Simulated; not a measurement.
# HfN/SiC/TaN: the effect of an inserted layer, part 6 of 7

What does a monolayer at the interface do to tunnelling in HfN/SiC/TaN? The lower electrode is HfN rock salt(111), the upper one TaN rock salt(111); the barrier is SiC zinc blende(111) (whole bilayers). In the first transport cell, after relaxation, the nearest pair of electrode and barrier is N–C at 3.35 Å, at a slant, too long for a bond, at the lower face and Ta–Si at 2.97 Å, at a slant, at the upper one. A gap without bonds adds to the barrier. Added layers are forced onto the same net, whatever their own spacing. All share a net of side 3.15 Å, which strains the lower electrode by -1.7 %, the upper one by +0.8 % and the barrier by +1.7 %, against typed lattice constants near PBE's. The first steps treat the bulk electrodes alone.

PBE DFT, plane waves, PAW files (the session's first sound run).

So far, transmission at the Fermi level (a spin, zone mean): step 5 (T(E) of the junction, inserted clean, atomic planes in the barrier 6) 0.232; step 6 (conductance on a fine mesh, inserted clean, atomic planes in the barrier 6) 0.245; step 8 (T(E) of the junction, inserted 2 monolayer of Pd at the left face, gap between …) 0.0966.

### Step 9. Conductance, inserted 2 monolayer of Pd at the left face, gap between the electrodes 13.17 Å

Level of this step: PBE DFT, plane waves, PAW files; ballistic transmission by layer matching between semi-infinite leads.

The conductance of the changed junction, on the mesh and energies of the first conductance run.

Input file input.yaml:

```yaml
crystal:
  lattice:
    - [3.15, 0.0, 0.0]
    - [-1.575, 2.7279800219, 0.0]
    - [0.0, 0.0, 63.2363466894]
  atoms:
    - { symbol: "N", position: [0.66666667, 0.33333333, 0.1106958319] }
    - { symbol: Hf, position: [0.0, 0.0, 0.1318476653] }
    - { symbol: "N", position: [0.33333333, 0.66666667, 0.1529994988] }
    - { symbol: Hf, position: [0.66666667, 0.33333333, 0.1741513323] }
    - { symbol: "N", position: [0.0, 0.0, 0.1953031658] }
    - { symbol: Hf, position: [0.33333333, 0.66666667, 0.2164549993] }
    - { symbol: "N", position: [0.66666667, 0.33333333, 0.2376068328] }
    - { symbol: Hf, position: [0.0, 0.0, 0.2587586663] }
    - { symbol: "N", position: [0.33333333, 0.66666667, 0.2799104998] }
    - { symbol: Hf, position: [0.66666667, 0.33333333, 0.3010623333] }
    - { symbol: "N", position: [0.0, 0.0, 0.3222141668] }
    - { symbol: Hf, position: [0.33333333, 0.66666667, 0.3433660003] }
    - { symbol: "N", position: [0.66666667, 0.33333333, 0.3645178338] }
    - { symbol: Hf, position: [0.0, 0.0, 0.3856696673] }
    - { symbol: "N", position: [0.33333333, 0.66666667, 0.4025499809] }
    - { symbol: Pd, position: [0.66666667, 0.33333333, 0.4264728761] }
    - { symbol: Pd, position: [0.0, 0.0, 0.4567600366] }
    - { symbol: C, position: [0.33333333, 0.66666667, 0.4840281526] }
    - { symbol: Si, position: [0.66666667, 0.33333333, 0.4925074728] }
    - { symbol: C, position: [0.66666667, 0.33333333, 0.5230328911] }
    - { symbol: Si, position: [0.0, 0.0, 0.5325410773] }
    - { symbol: C, position: [0.0, 0.0, 0.5627646181] }
    - { symbol: Si, position: [0.33333333, 0.66666667, 0.5735735416] }
    - { symbol: Ta, position: [0.66666667, 0.33333333, 0.6108876807] }
    - { symbol: "N", position: [0.0, 0.0, 0.6302530274] }
    - { symbol: Ta, position: [0.33333333, 0.66666667, 0.6501800383] }
    - { symbol: "N", position: [0.66666667, 0.33333333, 0.6701070491] }
    - { symbol: Ta, position: [0.0, 0.0, 0.6900340599] }
    - { symbol: "N", position: [0.33333333, 0.66666667, 0.7099610707] }
    - { symbol: Ta, position: [0.66666667, 0.33333333, 0.7298880816] }
    - { symbol: "N", position: [0.0, 0.0, 0.7498150924] }
    - { symbol: Ta, position: [0.33333333, 0.66666667, 0.7697421032] }
    - { symbol: "N", position: [0.66666667, 0.33333333, 0.789669114] }
    - { symbol: Ta, position: [0.0, 0.0, 0.8095961249] }
    - { symbol: "N", position: [0.33333333, 0.66666667, 0.8295231357] }
    - { symbol: Ta, position: [0.66666667, 0.33333333, 0.8494501465] }
    - { symbol: "N", position: [0.0, 0.0, 0.8693771573] }
    - { symbol: Ta, position: [0.33333333, 0.66666667, 0.8893041681] }
kpoints:
  mp_grid: { grid: [12, 12, 1] }
scf:
  occupations: { method: fermi_dirac, width: 0.1 }
  max_iter: 150
hamiltonian:
  xc: pbe
output:
  transmission:
    kmesh: [30, 30]
    e_range: [-0.26, 0.27]
    de: 0.0375
    leads: [[6, 8], [30, 32]]
```

The run is started by

```bash
> dft run input.yaml --threads 4 --pin off --max-ram 10240MiB --backend cpu --events-out ev --progress --plain --runs-dir out
```

Numbers of over 12 decimals in the logs are rounded to 6 here.

The program printed:

```text
[...]
Crystal: 38 atoms, lattice volume = 543.399 Å³
Basis set: ecut = 420 eV, 10495 PW (Γ)
Bands: 253, of which v1, the nominal top of the filled ones, is band 211 counted from 1 (210 counted from 0)
Symmetry: 6 space group operations
[...]
k-points: 19 of 144 (time reversal used)
[...]
SCF iter   1: F=—  HF=-211905.556412 eV  |F-HF|=—  |Δ(HF+E_count)|=         —  Δρ=2.71e-2  dr2=7.96e2  ethr=1.77e-3  ⟨swp⟩=7.2  Hψ=20232  notcnv=0  defer=36
[...]
SCF iter  12: F=-211903.104120 eV  HF=-211903.104120 eV  |F-HF|=3.18e-8  |Δ(HF+E_count)|=   6.03e-8  Δρ=1.15e-6  dr2=2.27e-8  ethr=2.38e-11  ⟨swp⟩=16.8  Hψ=21918  notcnv=0
SCF 1 converged in 12 iterations: F = -211903.104120 eV  dr2 = 2.27e-8
[...]
transmission: 467 of 4641 steps passed
transmission: 930 of 4641 steps passed
[...]
transmission: 4641 of 4641 steps passed
SCF converged after 12 iterations
Free energy (F): -211903.104120 eV
[...]
Internal energy: -211902.582099 eV  (E = F + TS)
E sigma→0 (E₀):  -211902.843110 eV
Entropy (-TS):   -0.522021 eV (-13.737 meV/atom)
Fermi energy:    14.610515 eV
[...]
--- Band table (eV; the first three rows and the last of 19) ---
  k-point 0: bands = [... 207 lower, 14.1197, 14.1955, 14.1955, 14.2345, 14.3737, 14.3775, 14.3775, 14.4135, ... 38 higher]
  k-point 1: bands = [... 207 lower, 13.9609, 14.0046, 14.1328, 14.3114, 14.3492, 14.3895, 14.4203, 14.5521, ... 38 higher]
  k-point 2: bands = [... 207 lower, 14.0962, 14.1844, 14.2758, 14.3113, 14.3857, 14.4082, 14.4650, 14.7060, ... 38 higher]
  k-point 18: bands = [... 207 lower, 14.6166, 14.6607, 14.8886, 15.2309, 15.2802, 15.3096, 15.5090, 15.5151, ... 38 higher]
--- Transmission ---
  basis      : 73 plane waves across, 51 finite elements along
  points     : 91, standing for a mesh of 30 x 30
[...]
filled         : 16.6 meV under the level at which it is neutral
    channels       : 1.286667e0 a spin
[...]
slowest decay  : 0.1375 /Å at (0.3333, 0.3000)
[...]
filled         : 1.2 meV under the level at which it is neutral
    channels       : 1.866667e0 a spin
[...]
slowest decay  : 0.0132 /Å at (0.3333, 0.3333)
  junction   : crystal 0 to crystal 1, 16.21 to 46.04 Å
    transmission   : 1.072783e-1 a spin
[...]
resistance     : 9.1796e-3 Ω µm² beyond half of each lead's own
```

The job ended after 5.5 min (4 threads of Arm Neoverse V1, shared host; peak memory 4 GiB; 21 min of CPU time).

This step gave:

```yaml
transmission_at_the_fermi_level_a_spin_zone_mean: 0.1073
channels_of_the_lower_lead: 1.287
channels_of_the_upper_lead: 1.867
ballistic_conductance_of_the_lower_lead: 1.16e15 S/m²
junction_conductance: 1.01e14 S/m²
error_estimates_by_source_in_the_log_s_order: 0.4, 0, 10.6, 118.3, 7.8 %
resistance_area_product_beyond_the_leads: 0.009180 Ω um²
```

One spin. Transmission, zone mean against energy, zero at the Fermi level:

```csv
energy (eV),"transmission, zone mean"
-0.260,0.0691
-0.223,0.0858
-0.185,0.125
-0.147,0.147
-0.110,0.132
-0.072,0.132
-0.035,0.135
0.003,0.107
0.040,0.0820
0.077,0.0750
0.115,0.0679
0.152,0.0627
0.190,0.0616
0.228,0.0606
0.265,0.0603
```

One spin. Table of open channels, zone mean by energy, zero at the Fermi level:

```
energy (eV)  lower lead  upper lead
     -0.260        1.16        1.85
     -0.223        1.18        1.87
     -0.185        1.18        1.84
     -0.147        1.18        1.83
     -0.110         1.2        1.82
     -0.072        1.23        1.83
     -0.035        1.27        1.84
      0.003        1.29        1.87
      0.040        1.33        1.83
      0.077        1.33        1.79
      0.115        1.34        1.81
      0.152        1.41        1.88
      0.190        1.41        1.90
      0.228        1.45        1.94
      0.265        1.47        1.92
```

Transmission over k1 and k2. At 0.0025 eV from the Fermi level.

Ten even steps from '_' (0.000) to '@' (0.607), each cell a mean:
```
__..--..____________________==__..__--..________________==..
..::--##____________________::**==..::::________________::::
____..::==____________________**..__________________________
______________..====::----==________________________________
____________..__==**##**%%##..______________________________
__________..@@..__..==****==______%%::______________________
__________..##**::____==%%++..____==%%--____________________
__________..++##++==....::::......++**##==..____________--__
..________..%%##++@@==....::::::..==@@++####--__________--::
__::::______**::::----..::++##**==..--==::::**..______::::__
__..::##==____________....==%%--%%--....____________==%%..__
____----______..--....--::::++##%%**::..::::....==______----
....::__________++******%%--..::==--....==@@++**@@..________
__..==____________--++##****::....::....::##++##**::________
______________________==%%==____..++**--____--****..________
______________________..==%%______++##**::____::@@..________
__________________________::..____++######==::__::__________
__________________________________**++==--++##..____________
______________________________==______..____________==______
......________________....__==%%..____________________%%--..
__..==________________----__::__==____________________--::::
____::__________________....____....____________________::__
```
Columns: k1 (b1) from -0.5 to 0.467; rows upwards: k2 (b2) from -0.5 to 0.467.

G = 1.0e14 S/m² (1/G = 0.00991 Ω µm²), 0.48 times the clean junction, a change inside the error estimates. The largest error estimate is 118 %, from the leads' potential steps. In the worse lead the potential repeats within 85 meV, which the program flags as too much for a lead, so G carries that doubt.

### Step 10. Relaxation, 15 atoms, inserted 1 monolayer of Li at the left face

This step: PBE DFT, plane waves, PAW files.

System of this step: HfN/1 monolayer of Li/SiC/TaN. The cell holds 15 atoms: 2 Hf, 4 N, 1 Li, 3 C, 3 Si and 2 Ta. Its edges and angles: a = 3.150 Å, b = 3.150 Å, c = 34.795 Å, α = 90.0°, β = 90.0°, γ = 120.0°. Vacuum lies along c.

The new interface needs a relaxation of its own, since bond lengths at the faces set the dipole and the overlap. A short slab in vacuum serves: only the barrier and the layers next to it are taken over, and later cells can add or drop layers in the barrier's middle. The dipole correction removes the field that unlike faces would set up across the vacuum.

Input file input.yaml:

```yaml
crystal:
  lattice:
    - [3.15, 0.0, 0.0]
    - [-1.575, 2.7279800219, 0.0]
    - [0.0, 0.0, 34.7945291067]
  atoms:
    - { symbol: Hf, position: [0.33333333, 0.66666667, 0.2299212033] }
    - { symbol: "N", position: [0.66666667, 0.33333333, 0.2679415405] }
    - { symbol: Hf, position: [0.0, 0.0, 0.3059618778] }
    - { symbol: "N", position: [0.33333333, 0.66666667, 0.343982215] }
    - { symbol: Li, position: [0.66666667, 0.33333333, 0.3755963805] }
    - { symbol: C, position: [0.66666667, 0.33333333, 0.4356632948] }
    - { symbol: Si, position: [0.0, 0.0, 0.4536156512] }
    - { symbol: C, position: [0.0, 0.0, 0.5074727203] }
    - { symbol: Si, position: [0.33333333, 0.66666667, 0.5254250766] }
    - { symbol: C, position: [0.33333333, 0.66666667, 0.5792821457] }
    - { symbol: Si, position: [0.66666667, 0.33333333, 0.5972345021] }
    - { symbol: Ta, position: [0.0, 0.0, 0.6606721589] }
    - { symbol: "N", position: [0.33333333, 0.66666667, 0.6971410382] }
    - { symbol: Ta, position: [0.66666667, 0.33333333, 0.7336099175] }
    - { symbol: "N", position: [0.0, 0.0, 0.7700787967] }
kpoints:
  mp_grid: { grid: [8, 8, 1] }
scf:
  occupations: { method: fermi_dirac, width: 0.1 }
  max_iter: 150
hamiltonian:
  xc: pbe
efield:
  axis: 3
  dipole_correction: true
relax:
  f_tol: 0.04
  max_steps: 60
output:
  forces: true
```

The program printed:

```text
[...]
Crystal: 15 atoms, lattice volume = 298.994 Å³
Basis set: ecut = 420 eV, 5781 PW (Γ), exchange–correlation on 48×48×480 points (8 copies of the dense FFT grid, shifted against one another)
Bands: 78, of which v1, the nominal top of the filled ones, is band 63 counted from 1 (62 counted from 0)
Symmetry: 6 space group operations
[...]
- { symbol: Si, position: [0.333333, 0.666667, 0.523102] }
    - { symbol: C, position: [0.333333, 0.666667, 0.579127] }
    - { symbol: Si, position: [0.666667, 0.333333, 0.598098] }
    - { symbol: Ta, position: [1.8797104870075903e-18, 0, 0.665271] }
    - { symbol: N, position: [0.333333, 0.666667, 0.700601] }
    - { symbol: Ta, position: [0.666667, 0.333333, 0.739384] }
    - { symbol: N, position: [-1.9955267733502396e-18, 0, 0.765197] }
[key lines of the parts left out:]
SCF converged after 8 iterations
Free energy (F): -55715.216086 eV
Fermi energy:    6.370892 eV
Dipole field:    D = -0.036272 V/Å  (p = -0.059934 e·Å, saw-weighted, corrected)
Work function:   Φ+ = 5.7662 eV   Φ− = 4.5040 eV
```

The job ended after 35 s (4 threads; peak memory 0.94 GiB; 2.2 min of CPU time).

Step by step:

```
step  energy less that of the first step (eV)  largest force component (eV/Å)
   1                                   0.0000                          4.8561
   2                                  -1.5312                          1.6721
   3                                  -1.6518                          0.7654
   4                                  -1.6820                          0.3546
   5                                  -1.6892                          0.0655
   6                                  -1.6897                          0.0288
```

The run keeps the 6 symmetry operations that it works with, so distortions that break them were not tested.

The atoms that moved most (Å):

```
atom     dx     dy      dz  length
Ta14  0.000  0.000   0.201   0.201
 N15  0.000  0.000  -0.170   0.170
Ta12  0.000  0.000   0.160   0.160
  N4  0.000  0.000  -0.149   0.149
 Si7  0.000  0.000  -0.141   0.141
 N13  0.000  0.000   0.120   0.120
 Si9  0.000  0.000  -0.081   0.081
 Hf3  0.000  0.000   0.066   0.066
```

The largest force component on a free atom ends at 0.029 eV/Å. The work functions of the outer faces are 4.50 and 5.77 eV.

### Step 11. The open system: T(E), inserted 1 monolayer of Li at the left face, gap between the electrodes 11.33 Å

This step: PBE DFT, plane waves, PAW files; ballistic transmission by layer matching between semi-infinite leads.

System of this step: HfN/1 monolayer of Li/SiC/TaN. The cell holds 37 atoms: 15 N, 7 Hf, 1 Li, 3 C, 3 Si and 8 Ta. Its edges and angles: a = 3.150 Å, b = 3.150 Å, c = 61.435 Å, α = 90.0°, β = 90.0°, γ = 120.0°. Regions: left electrode, 15 atoms (8 N and 7 Hf); barrier, 7 atoms (1 Li, 3 C and 3 Si); right electrode, 15 atoms (8 Ta and 7 N). Vacuum lies along c.

A wide window again for the changed junction, to set beside the clean one.

Input file input.yaml:

```yaml
crystal:
  lattice:
    - [3.15, 0.0, 0.0]
    - [-1.575, 2.7279800219, 0.0]
    - [0.0, 0.0, 61.4353288947]
  atoms:
    - { symbol: "N", position: [0.66666667, 0.33333333, 0.1139409543] }
    - { symbol: Hf, position: [0.0, 0.0, 0.1357128679] }
    - { symbol: "N", position: [0.33333333, 0.66666667, 0.1574847816] }
    - { symbol: Hf, position: [0.66666667, 0.33333333, 0.1792566952] }
    - { symbol: "N", position: [0.0, 0.0, 0.2010286089] }
    - { symbol: Hf, position: [0.33333333, 0.66666667, 0.2228005226] }
    - { symbol: "N", position: [0.66666667, 0.33333333, 0.2445724362] }
    - { symbol: Hf, position: [0.0, 0.0, 0.2663443499] }
    - { symbol: "N", position: [0.33333333, 0.66666667, 0.2881162635] }
    - { symbol: Hf, position: [0.66666667, 0.33333333, 0.3098881772] }
    - { symbol: "N", position: [0.0, 0.0, 0.3316600908] }
    - { symbol: Hf, position: [0.33333333, 0.66666667, 0.3534320045] }
    - { symbol: "N", position: [0.66666667, 0.33333333, 0.3752039182] }
    - { symbol: Hf, position: [0.0, 0.0, 0.3969758318] }
    - { symbol: "N", position: [0.33333333, 0.66666667, 0.4150110377] }
    - { symbol: Li, position: [0.66666667, 0.33333333, 0.4349531223] }
    - { symbol: C, position: [0.66666667, 0.33333333, 0.4702057168] }
    - { symbol: Si, position: [0.0, 0.0, 0.4772437749] }
    - { symbol: C, position: [0.0, 0.0, 0.5099572724] }
    - { symbol: Si, position: [0.33333333, 0.66666667, 0.5188857548] }
    - { symbol: C, position: [0.33333333, 0.66666667, 0.5506160062] }
    - { symbol: Si, position: [0.66666667, 0.33333333, 0.5613603002] }
    - { symbol: Ta, position: [0.0, 0.0, 0.5994040852] }
    - { symbol: "N", position: [0.33333333, 0.66666667, 0.6194136474] }
    - { symbol: Ta, position: [0.66666667, 0.33333333, 0.6399248319] }
    - { symbol: "N", position: [0.0, 0.0, 0.6604360164] }
    - { symbol: Ta, position: [0.33333333, 0.66666667, 0.6809472009] }
    - { symbol: "N", position: [0.66666667, 0.33333333, 0.7014583854] }
    - { symbol: Ta, position: [0.0, 0.0, 0.7219695698] }
    - { symbol: "N", position: [0.33333333, 0.66666667, 0.7424807543] }
    - { symbol: Ta, position: [0.66666667, 0.33333333, 0.7629919388] }
    - { symbol: "N", position: [0.0, 0.0, 0.7835031233] }
    - { symbol: Ta, position: [0.33333333, 0.66666667, 0.8040143078] }
    - { symbol: "N", position: [0.66666667, 0.33333333, 0.8245254923] }
    - { symbol: Ta, position: [0.0, 0.0, 0.8450366768] }
    - { symbol: "N", position: [0.33333333, 0.66666667, 0.8655478612] }
    - { symbol: Ta, position: [0.66666667, 0.33333333, 0.8860590457] }
kpoints:
  mp_grid: { grid: [12, 12, 1] }
scf:
  occupations: { method: fermi_dirac, width: 0.1 }
  max_iter: 150
hamiltonian:
  xc: pbe
output:
  transmission:
    kmesh: [12, 12]
    e_range: [-4, 2]
    de: 0.1
    leads: [[6, 8], [29, 31]]
  dos: { projected: true, e_range: [-6, 5], de: 0.05 }
  write_potential: true
  write_density: true
  volumetric_format: npy
```

The program printed:

```text
[...]
Crystal: 37 atoms, lattice volume = 527.922 Å³
Basis set: ecut = 420 eV, 10213 PW (Γ)
Bands: 233, of which v1, the nominal top of the filled ones, is band 194 counted from 1 (193 counted from 0)
Symmetry: 6 space group operations
[...]
k-points: 19 of 144 (time reversal used)
[...]
--- Transmission ---
  basis      : 73 plane waves across, 61 finite elements along
  points     : 19, standing for a mesh of 12 x 12
[...]
channels       : 1.333333e0 a spin
[...]
slowest decay  : 0.3536 /Å at (0.3333, 0.3333)
[...]
channels       : 1.875000e0 a spin
[...]
slowest decay  : 0.0136 /Å at (0.3333, 0.3333)
  junction   : crystal 0 to crystal 1, 16.21 to 44.24 Å
    transmission   : 1.244889e-1 a spin
[...]
[key lines of the parts left out:]
SCF converged after 14 iterations
Free energy (F): -198164.405559 eV
Fermi energy:    13.907203 eV
```

Elapsed: 4.5 min, on 4 threads; peak memory 4.3 GiB; 18 min of CPU time.

One spin. The transmission, zone mean by energy, zero at the Fermi level:

```
energy (eV)  transmission, zone mean
      -4.00                  0.00793
      -3.80                   1.2e-4
      -3.70                   7.7e-6
      -3.50                   6.1e-5
      -3.40                   3.0e-4
      -3.20                  0.00154
      -3.00                   7.6e-5
      -2.90                   3.9e-5
      -2.70                  0.00221
      -2.50                  0.00324
      -2.40                  0.00463
      -2.30                   0.0239
      -2.20                   0.0204
      -2.10                   0.0103
      -1.90                  0.00818
      -1.70                  0.00381
      -1.60                   0.0113
      -1.40                  0.00357
      -1.20                  0.00341
      -1.10                  0.00667
      -0.90                  0.00783
      -0.80                  0.00947
      -0.60                   0.0132
      -0.40                   0.0351
      -0.30                    0.170
      -0.10                    0.235
       0.00                    0.124
       0.10                   0.0757
       0.20                   0.0297
       0.40                  0.00968
       0.50                  0.00607
       0.70                  0.00374
       0.90                  0.00202
       1.00                  0.00141
       1.20                  0.00130
       1.40                  0.00118
       1.50                  0.00171
       1.70                  0.00105
       1.80                  0.00119
       2.00                  0.00273
```

At the Fermi level the transmission is 0.12, as a zone mean for one spin on this coarse mesh. In the worse lead the potential repeats within 83 meV, which the program flags as too much for a lead, so G carries that doubt.

(Continued in part 7 of 7.)

[Logs are printed without paths, hosts, clocks, repeated set-up lines and the standing remarks that a program may print on its own settings, such as how far it seeks lower states.]

[Hosts, paths, dates, database ids (printed as entryN), source tags and the programs' standing remarks are cut or masked in the printed files.]
